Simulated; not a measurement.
Records of electronic-structure calculations.

```
! title: Work function of V(100): what the settings cost and change
! method: plane-wave DFT, PBE, built-in PAW
! program: unnamed code
! settings of one run: metal V, face 100, setting cutoff 200 eV
! cost: 13 runs, 14 min in all on 2 threads of AMD EPYC 7R43, shared host (the runs of this entry)
! notes: The program’s warnings: cutoff below recommended, model core unresolved on the dense grid and vacuum density over bound. Against the finest mesh, 21 points along a, the coarser ones are off by +0.24 (2), -0.02 (5) and +0.00 (9) eV. The program marks the value as in doubt in “cutoff 200 eV”. The ladder’s slabs use the tabulated experimental lattice constant (two decimals; a low-temperature value for the alkali metals). This open face is not relaxed here, and relaxation moves such faces by up to a few tenths of an eV. The main runs have no spin polarisation; a magnetic state could lie lower and would change these results.
! work function, cutoff 420 eV: 3.857 eV
! work function, cutoff 600 eV: 3.856 eV
! work function, mesh 2x2: 4.092 eV
! work function, mesh 5x5: 3.836 eV
CELL_PARAMETERS angstrom
3.02000 0.00000 0.00000
0.00000 3.02000 0.00000
0.00000 0.00000 27.06000
ATOMIC_POSITIONS crystal
V 0.00000 0.00000 0.33259
V 0.50000 0.50000 0.38840
V 0.00000 0.00000 0.44420
V 0.50000 0.50000 0.50000
V 0.00000 0.00000 0.55580
V 0.50000 0.50000 0.61160
V 0.00000 0.00000 0.66741
```

```
! title: Work function of Pd(111): what the settings cost and change
! method: plane-wave DFT, PBE, built-in PAW
! program: unnamed code
! settings of one run: metal Pd, face 111, setting cutoff 200 eV
! cost: 13 runs, 13 min in all on 2 threads of AMD EPYC 7R43, shared host (the runs of this entry)
! notes: The program’s warnings: cutoff below recommended, vacuum density over bound and xc potential rough in thin density. Against the finest mesh, 26 points along a, the coarser ones are off by -0.05 (3), +0.00 (6) and -0.01 (11) eV. The program marks the value as in doubt in “cutoff 200 eV”. The ladder’s slabs use the tabulated experimental lattice constant (two decimals; a low-temperature value for the alkali metals).
! work function, cutoff 200 eV: 6.002 eV
! work function, cutoff 420 eV: 5.220 eV
! work function, cutoff 600 eV: 5.220 eV
! work function, fermi_dirac smearing 0.3 eV: 5.122 eV
CELL_PARAMETERS angstrom
2.75065 0.00000 0.00000
1.37532 2.38213 0.00000
0.00000 0.00000 31.47536
ATOMIC_POSITIONS crystal
Pd 0.00000 0.00000 0.28594
Pd 0.33333 0.33333 0.35729
Pd 0.66667 0.66667 0.42865
Pd 0.00000 0.00000 0.50000
Pd 0.33333 0.33333 0.57135
Pd 0.66667 0.66667 0.64271
Pd 0.00000 0.00000 0.71406
```

[Logs are printed without paths, hosts, clocks, repeated set-up lines and the standing remarks that a program may print on its own settings, such as how far it seeks lower states.]

[Hosts, paths, dates, database ids (printed as entryN), source tags and the programs' standing remarks are cut or masked in the printed files.]

[Maps of the electrostatic potential energy from the program leave out the sawtooth potential of an applied field or a dipole correction, so their vacuum need not be flat; planar profiles and work functions include it.]
